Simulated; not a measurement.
**From PBE to G0W0: SbAs (honeycomb monolayer)**

Aim: the quasiparticle gap of SbAs (honeycomb monolayer), starting from PBE.

Method: PBE, then G0W0 on it, plane waves, PAW.

Most raw output is cut from this account.

## (1) Starting point

The cell holds 2 atoms: 1 As and 1 Sb. Its edges and angles: a = 3.860 Å, b = 3.860 Å, c = 30.200 Å, α = 90.0°, β = 90.0°, γ = 120.0°. Vacuum lies along c.

As a file:

```cif
data_structure
_symmetry_space_group_name_H-M 'P 1'
_symmetry_Int_Tables_number 1
_cell_length_a 3.8600
_cell_length_b 3.8600
_cell_length_c 30.2000
_cell_angle_alpha 90.000
_cell_angle_beta 90.000
_cell_angle_gamma 120.000
_cell_volume 389.68
loop_
_atom_site_label
_atom_site_type_symbol
_atom_site_fract_x
_atom_site_fract_y
_atom_site_fract_z
_atom_site_occupancy
As1 As 0.33333 0.66667 0.52517 1
Sb2 Sb 0.66667 0.33333 0.47483 1
```

The start is a generated structure, not a measured one. Spin-orbit coupling is left out unless a step names it. The Coulomb interaction is cut off across the vacuum.

## (2) Relaxing the structure

The structure is relaxed first.

This step: DFT, PBE-D3(BJ), plane waves, PAW; PAW set soft_1.

File input.yaml:

```yaml
crystal:
  lattice:
    - [3.86, 0.0, 0.0]
    - [-1.93, 3.3428580586, 0.0]
    - [0.0, 0.0, 30.2]
  atoms:
    - { symbol: As, position: [0.3333333333, 0.6666666667, 0.5251655629] }
    - { symbol: Sb, position: [0.6666666667, 0.3333333333, 0.4748344371] }
  periodic: [true, true, false]
kpoints:
  mp_grid: { grid: [6, 6, 1] }
hamiltonian:
  xc: pbe
  dispersion: d3bj
  pseudopotentials: { kind: paw, paw: { folder: soft_1 } }
scf:
  occupations: { method: fermi_dirac, width: 0.02 }
relax:
  f_tol: 0.01
  max_steps: 100
  cell: {}
```

Started as:

```
> dft run input.yaml --threads 4 --pin off --max-ram 17510MiB --backend cpu --events-out ev --progress --plain --runs-dir out
```

Run time: 14 s. Hardware: 4 threads of Arm Neoverse N1, shared host; peak memory 0.58 GiB; 52 s of CPU time.

Step by step:

```
step  energy less that of the first step (eV)  largest force component (eV/Å)  volume (Å³)
   1                                   0.0000                          0.1468       389.68
   2                                   0.0032                          0.3593       386.79
   3                                  -0.0024                          0.0079       387.68
   4                                  -0.0033                          0.0186       384.65
   5                                  -0.0034                          0.0029       383.92
  6*                                  -0.0033                          0.0030       383.92
```

Relaxation steps marked * repeat the geometry before them on a plane-wave basis chosen anew for their cell, so energy and pressure can jump there. Relaxation step 2 was tried and not accepted.

The run keeps the 6 symmetry operations that it works with, so distortions that break them were not tested.

```csv
cell as run,before,after,change
a (Å),3.860,3.831,-0.7 %
b (Å),3.860,3.831,-0.7 %
```

The relaxed structure:

```xyz
2
Lattice="3.8314 0.0000 0.0000 -1.9157 3.3181 0.0000 0.0000 0.0000 30.2000" Properties=species:S:1:pos:R:3
As    0.0000    2.2120   15.8574
Sb    1.9157    1.1060   14.3426
```

## (3) The PBE band structure

Levels along a band path and on the mesh show where this functional puts the band edges.

This step: DFT, PBE, plane waves, PAW; PAW set soft_1.

The cell differs from the one that the last finished run ended in (c 30.200 → 26.200 Å).

File input.yaml:

```yaml
crystal:
  lattice:
    - [3.8313664449, 0.0, 0.0]
    - [-1.9156832225, 3.3180606725, 0.0]
    - [0.0, 0.0, 26.2]
  atoms:
    - { symbol: As, position: [0.3333333333, 0.6666666667, 0.5289092242] }
    - { symbol: Sb, position: [0.6666666667, 0.3333333333, 0.4710907758] }
  periodic: [true, true, false]
kpoints:
  mp_grid: { grid: [6, 6, 1] }
  band_path:
    path:
      - [0, 0, 0]
      - [0.5, 0, 0]
      - [0.3333333333333, 0.3333333333333, 0]
      - [0, 0, 0]
    npoints: 10
hamiltonian:
  xc: pbe
  pseudopotentials: { kind: paw, paw: { folder: soft_1 } }
scf:
  occupations: { method: fermi_dirac, width: 0.02 }
  n_extra_bands: 4
output:
  eigenvalues: true
  forces: true
  stress: true
  write_density: true
  write_potential: true
  elf: true
  volumetric_format: npy
```

Elapsed: 6.1 s, on 4 threads; peak memory 0.55 GiB; 23 s of CPU time.

This step gave:

```yaml
filled_bands: 15
gap: 1.429 eV
valence_top_at: Γ
conduction_bottom_at: k = (0.000, 0.333, 0.000)
least_direct_gap: 1.806 eV
cell_height: 26.20 Å
thickness_between_outer_atoms: 1.515 Å
ionisation_potential_top_face: 5.230 eV
electron_affinity_top_face: 3.801 eV
```

Over mesh and path the gap is 1.429 eV, from k = Γ to k = (0.000, 0.333, 0.000). The least direct gap found is 1.806 eV, at k = Γ.

The electronic bands at the labelled points (eV, zero at the top of the highest nominally filled band):

| point | band 12 | band 13 | band 14 | band 15 | band 16 | band 17 | band 18 | band 19 |
| --- | --- | --- | --- | --- | --- | --- | --- | --- |
| Γ | -6.79 | -0.66 | 0.00 | 0.00 | 1.81 | 3.33 | 3.33 | 4.44 |
| halfway | -6.90 | -2.91 | -1.02 | -0.54 | 1.57 | 3.86 | 4.05 | 5.20 |
| M | -8.22 | -3.24 | -1.69 | -1.55 | 1.75 | 2.83 | 4.07 | 5.62 |
| halfway | -8.28 | -3.46 | -2.31 | -1.53 | 2.19 | 3.37 | 3.73 | 6.12 |
| K | -8.48 | -3.95 | -2.10 | -1.74 | 1.65 | 3.69 | 4.40 | 7.32 |
| halfway | -7.02 | -2.93 | -2.02 | -0.51 | 2.44 | 3.18 | 4.21 | 5.52 |
| Γ | -6.79 | -0.66 | 0.00 | 0.00 | 1.81 | 3.33 | 3.33 | 4.44 |

ELF in the ca plane at fractional y = 0.333, with atoms of Sb within 0.2 Å of it. It is the smooth field of the valence electrons, not physical close to the nuclei.

Ten even steps from '0' (0.00) to '9' (0.86), each cell a mean:
```
00000000000002468865445654321000000000000000
00000000000024799853223442100000000000000000
00000000000136899741012331000000000000000000
00000000000136899740002331000000000000000000
00000000000025799853123432100000000000000000
00000000000012578865445654321000000000000000
00000000000000124555556666653200000000000000
00000000000000000112345667775310000000000000
00000000000000000011245667775310000000000000
00000000000000123454456666654210000000000000
```
Columns run along c (16.0 Å, from fractional 0.19 to 0.81 of the cell), rows up along a (3.8 Å). Atoms in or near the plane, at fractional coordinates: Sb at (0.47, 0.67).

Electrostatic potential energy in the ca plane at fractional y = 0.333, with atoms of Sb within 0.2 Å of it. With pseudopotentials it is smooth inside the atoms' cores, unlike the true potential.

Ten even steps from '0' (-38 eV) to '9' (0 eV), each cell a mean:
```
99999999999999999875457889999999999999999999
99999999999999999730003789999999999999999999
99999999999999998600000689999999999999999999
99999999999999998600000689999999999999999999
99999999999999999720002789999999999999999999
99999999999999999864347889999999999999999999
99999999999999999988888888999999999999999999
99999999999999999999998878899999999999999999
99999999999999999999998878899999999999999999
99999999999999999988888888999999999999999999
```
Columns run along c (16.0 Å, from fractional 0.19 to 0.81 of the cell; values clipped at the 3rd and 97th percentile), rows up along a (3.8 Å). Atoms in or near the plane, at fractional coordinates: Sb at (0.47, 0.67).

## (4) The quasiparticle correction

G0W0 replaces the xc potential by a self-energy built once from the orbitals of the start. Levels are corrected in the window of bands that the input names, at points of the mesh.

This step: G0W0 on PBE, plane waves, PAW; PAW set soft_1.

input.yaml, the sections that differ from step 3:

```yaml
kpoints:
  mp_grid: { grid: [6, 6, 1] }
scf:
  occupations: { method: fixed }
  convergence: { dr2_threshold: 1.0e-10 }
gw:
  n_empty_bands: 396
  ecut_chi: 65.0
  qp_bands: [v2, c2]
  qp_kpoints: band_edges
  screening: { model: contour_deformation }
# crystal, hamiltonian: as in step 3
# output: removed
```

Elapsed: 4.9 min, on 4 threads; peak memory 3.8 GiB.

Numbers from this step:

- bands summed: 411
- plane waves in the screening matrix: 425
- q-points in the mesh: 36
- G0W0 gap over the corrected points: 2.192 eV
- k of the valence top: 0, 0, 0
- k of the conduction bottom: 0, 0.3333, 0
- starting gap on the mesh: 1.429 eV
- Z at the valence top: 0.7246
- Z at the conduction bottom: 0.7370
- least direct G0W0 gap over the corrected points: 2.756 eV

Over 6 of 7 irreducible mesh points the G0W0 gap is 2.192 eV, from k = Γ to k = (0.000, 0.333, 0.000). The PBE gap of this run on the mesh is 1.429 eV. The two states that bound the G0W0 gap lie that far apart at the start, so the correction of the gap is 2.192 − 1.429 = +0.763 eV.

Labels follow the order of the start: v1 is the top filled band, c1 the lowest empty one; levels that stay degenerate share a row, the window can cut a multiplet, doubted levels are not marked in this list, bands outside the window were not corrected, and the list may be a part of the corrected levels. The levels before and after the correction (eV, zero at the valence-band top of each column):

```
           conduction bottom  valence top
Kohn-Sham               1.43         0.00
     G0W0               2.19         0.00
```

```csv
,level,occupation,energy (eV)
Kohn-Sham,Γ v2-v1,2,0.000
Kohn-Sham,Γ c1,0,1.806
Kohn-Sham,Γ c2,0,3.329
Kohn-Sham,(0 0.333 0) v2,2,-1.381
Kohn-Sham,(0 0.333 0) v1,2,-0.827
Kohn-Sham,(0 0.333 0) c1,0,1.429
Kohn-Sham,(0 0.333 0) c2,0,3.462
G0W0,Γ v2-v1,2,0.000
G0W0,Γ c1,0,2.756
G0W0,Γ c2,0,4.272
G0W0,(0 0.333 0) v2,2,-1.466
G0W0,(0 0.333 0) v1,2,-0.958
G0W0,(0 0.333 0) c1,0,2.192
G0W0,(0 0.333 0) c2,0,4.246
```

The parts of the quasiparticle energy for the two states that bound the G0W0 gap, in eV on the run's own scale (QP = start + Σx + Σc − Vxc, with Σc at the quasiparticle energy):

```
             edge                      k  band   start       Σx      Σc      Vxc      Z      QP
      valence top                      Γ    14  −5.058  −15.664   0.828  −14.437  0.725  −5.457
conduction bottom  (0.000, 0.333, 0.000)    16  −3.629   −7.918  −2.942  −11.224  0.737  −3.265
```

## (5) Spin-orbit coupling

This run has two-component orbitals with spin-orbit coupling.

This step: DFT, PBE with spin-orbit coupling, plane waves, PAW; PAW set soft_1.

File input.yaml:

```yaml
crystal:
  lattice:
    - [3.8313664449, 0.0, 0.0]
    - [-1.9156832225, 3.3180606725, 0.0]
    - [0.0, 0.0, 26.2]
  atoms:
    - { symbol: As, position: [0.3333333333, 0.6666666667, 0.5289092242] }
    - { symbol: Sb, position: [0.6666666667, 0.3333333333, 0.4710907758] }
  periodic: [true, true, false]
kpoints:
  mp_grid: { grid: [6, 6, 1] }
  band_path:
    path:
      - [0.0, 0.0, 0.0]
      - [0.5, 0.0, 0.0]
      - [0.3333333333, 0.3333333333, 0.0]
      - [0.0, 0.3333333333, 0.0]
    npoints: 1
hamiltonian:
  xc: pbe
  pseudopotentials: { kind: paw_fr, paw: { folder: soft_1 } }
scf:
  occupations: { method: fixed }
  n_extra_bands: 8
magnetization:
  noncollinear: true
  spin_orbit: true
output:
  eigenvalues: true
  forces: true
  stress: true
  write_density: true
  write_potential: true
  elf: true
  volumetric_format: npy
```

Wall time 20 s (4 threads); peak memory 1.3 GiB; 75 s of CPU time.

This step gave:

| Quantity | Value |
| --- | --- |
| gap | 1.225 eV |
| valence top at | Γ |
| conduction bottom at | k = (0.000, 0.333, 0.000) |
| least direct gap | 1.608 eV |
| cell height | 26.20 Å |
| thickness between outer atoms | 1.515 Å |
| ionisation potential (top face) | 5.055 eV |
| electron affinity (top face) | 3.830 eV |

Over mesh and listed points the gap is 1.225 eV, from k = Γ to k = (0.000, 0.333, 0.000). The least direct gap found is 1.608 eV, at k = Γ. PBE+SOC against PBE: 1.225 − 1.429 = −0.204 eV, with the same mesh, set of files (read in its fully relativistic form for the spin-orbit run) and cutoff, and both edges at the same k points. The spin-orbit run sees mesh and listed points alone, so its gap is an upper bound: the coupling can move an edge off these points, the more so as this crystal has no centre of inversion, and the change over the zone, its sign included where it is small, is not known.

## (6) The runs together

Each gap is the least one over the points named; times are wall times on shared hosts, not benchmarks. A G0W0 time includes the run's own self-consistent start. Runs with listed points see these and the mesh alone, so an edge that moves elsewhere is missed. Rows marked * are further runs, not shown as steps, whose inputs differ from the G0W0 step on the same start in the columns given; solver thresholds can differ too.

| level | mesh | files, cutoff | bands summed, screening | points | gap (eV) | valence top | conduction bottom | least direct gap (eV) | time |
| --- | --- | --- | --- | --- | --- | --- | --- | --- | --- |
| PBE | 6×6×1 | soft_1 PAW, 420 eV | - | mesh and path | 1.429 | Γ | (0.000, 0.333, 0.000) | 1.806 | 6.1 s |
| PBE+SOC | 6×6×1 | soft_1 PAW, 420 eV | - | mesh and listed points | 1.225 | Γ | (0.000, 0.333, 0.000) | 1.608 | 20 s |
| G0W0@PBE* | 6×6×1 | soft_1 PAW, 420 eV | 178, 36 eV | 6 of 7 irreducible mesh points | 2.024 | Γ | (0.000, 0.333, 0.000) | 2.631 | 64 s |
| G0W0@PBE | 6×6×1 | soft_1 PAW, 420 eV | 411, 65 eV | 6 of 7 irreducible mesh points | 2.192 | Γ | (0.000, 0.333, 0.000) | 2.756 | 4.9 min |

## (7) Summary of results

- PBE gap over mesh and path: 1.429 eV, from k = Γ to k = (0.000, 0.333, 0.000)
- G0W0@PBE gap over 6 of 7 irreducible mesh points: 2.192 eV, from k = Γ to k = (0.000, 0.333, 0.000)
- PBE+SOC gap over mesh and listed points: 1.225 eV
- GW settings: 6×6×1 mesh, 396 empty bands, screening to 65 eV, PAW set soft_1 files
- known limits: finite bands, screening cutoff and k mesh; no spin-orbit coupling in G0W0; screening cutoff under 40 eV in some runs

What this shows: Over 6 of 7 irreducible mesh points the G0W0 gap is 2.192 eV, from k = Γ to k = (0.000, 0.333, 0.000). The PBE gap of this run on the mesh is 1.429 eV. The two states that bound the G0W0 gap lie that far apart at the start, so the correction of the gap is 2.192 − 1.429 = +0.763 eV. The valence state moves by −5.457 − (−5.058) = −0.399 eV and the conduction state by −3.265 − (−3.629) = +0.364 eV, on the run's own scale; with 178 bands the edge states move by −0.052 and +0.543 eV, so the split between the edges depends on the bands and cutoff. Both edges that PBE shows over mesh and path lie at k points where levels were corrected. Levels at other points were not corrected, so a lower G0W0 gap elsewhere in the zone is not ruled out. From 178 bands and 36 eV to 411 bands and 65 eV the gap moves by 2.192 − 2.024 = +0.168 eV; bands and screening cutoff rise together, so their parts are not told apart. Two runs can't test a law of convergence, so the limit is not known. PBE+SOC against PBE: 1.225 − 1.429 = −0.204 eV, with the same mesh, set of files (read in its fully relativistic form for the spin-orbit run) and cutoff, and both edges at the same k points. The spin-orbit run sees mesh and listed points alone, so its gap is an upper bound: the coupling can move an edge off these points, the more so as this crystal has no centre of inversion, and the change over the zone, its sign included where it is small, is not known. What spin-orbit coupling does to the G0W0 levels was not computed, so no sum with the G0W0 gap is formed. The G0W0 runs are scalar-relativistic. No pair of G0W0 runs that differ in the mesh alone is shown (6×6×1 is a supercell whose nearest images lie 23 Å apart), so the error from the mesh is not known here. G0W0 is shown with one set of atomic data (soft_1 PAW), so the error from the files is not known here. A screening cutoff under 40 eV is crude: G0W0@PBE with 178 bands at 36 eV.

[Paths, hosts, dates, memory and timing lines, banners, echoed tables and standing remarks are left out of the program output.]

[Logs are printed without paths, hosts, clocks, repeated set-up lines and the standing remarks that a program may print on its own settings, such as how far it seeks lower states.]

[Runs of the session that timed out or met a known fault of the program may be left out.]

[Cells called generated may have been cut or substituted from an entry of the Crystallography Open Database or the Materials Project.]

[Hosts, paths, dates, database ids (printed as entryN), source tags and the programs' standing remarks are cut or masked in the printed files.]
